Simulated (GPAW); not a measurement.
```json
{"subject": "Settings that the conductance of a C chain with one bond drawn out by 1.4 Å needs", "lattice_ang": [[9.0, 0.0, 0.0], [0.0, 9.0, 0.0], [0.0, 0.0, 16.76]], "atoms": [["C", 0.5, 0.5, 0.0382], ["C", 0.5, 0.5, 0.1146], ["C", 0.5, 0.5, 0.1909], ["C", 0.5, 0.5, 0.2673], ["C", 0.5, 0.5, 0.3437], ["C", 0.5, 0.5, 0.42], ["C", 0.5, 0.5, 0.58], ["C", 0.5, 0.5, 0.6563], ["C", 0.5, 0.5, 0.7327], ["C", 0.5, 0.5, 0.8091], ["C", 0.5, 0.5, 0.8854], ["C", 0.5, 0.5, 0.9618]], "method": "GPAW LCAO, PAW setups; Landauer transmission from Green's functions with principal layers (ASE), zero bias (and 1 further level or step)", "program": "GPAW 26.7.0", "settings_of_one_run": "DZP basis, LDA, grid spacing 0.2 Å, smearing width 0.1 eV, energies (-3, 3, 0.075) eV, broadening 0.0001 eV, 1×1×5 SCF mesh, 22 k-points along the leads, period 5.12 Å, temperature 77 K, bias (0.1, 0.2, 0.5, 1, 1.5, 2) V, stretch 1.4 Å", "cost": "16 runs, 3.3 min in all on 1 thread of AMD EPYC 9R45, shared host (the runs of this entry)", "notes": "The geometry was built from estimated bond lengths and not relaxed, so the numbers describe this model structure. The currents use the zero-bias T(E) throughout, which holds only while the bias is small against the distance to the nearest feature.", "results": {"conductance_at_the_base_settings": "0.0428 G₀", "range_over_the_lead_periods_between_scatterer_and_principal_layer_0_to_6": "0.0385 to 0.0483 G₀", "range_over_the_broadening_1p0e_6_to_0p05_ev": "0.0343 to 0.0428 G₀", "range_over_the_periods_in_a_principal_layer_3_to_5": "0.0428 to 0.0463 G₀", "range_over_the_density_threshold_1p0e_6_to_0p1": "0.0426 to 0.0429 G₀"}}
```

[Logs are printed without paths, hosts, clocks, repeated set-up lines and the standing remarks that a program may print on its own settings, such as how far it seeks lower states.]

[Hosts, paths, dates, database ids (printed as entryN), source tags and the programs' standing remarks are cut or masked in the printed files.]
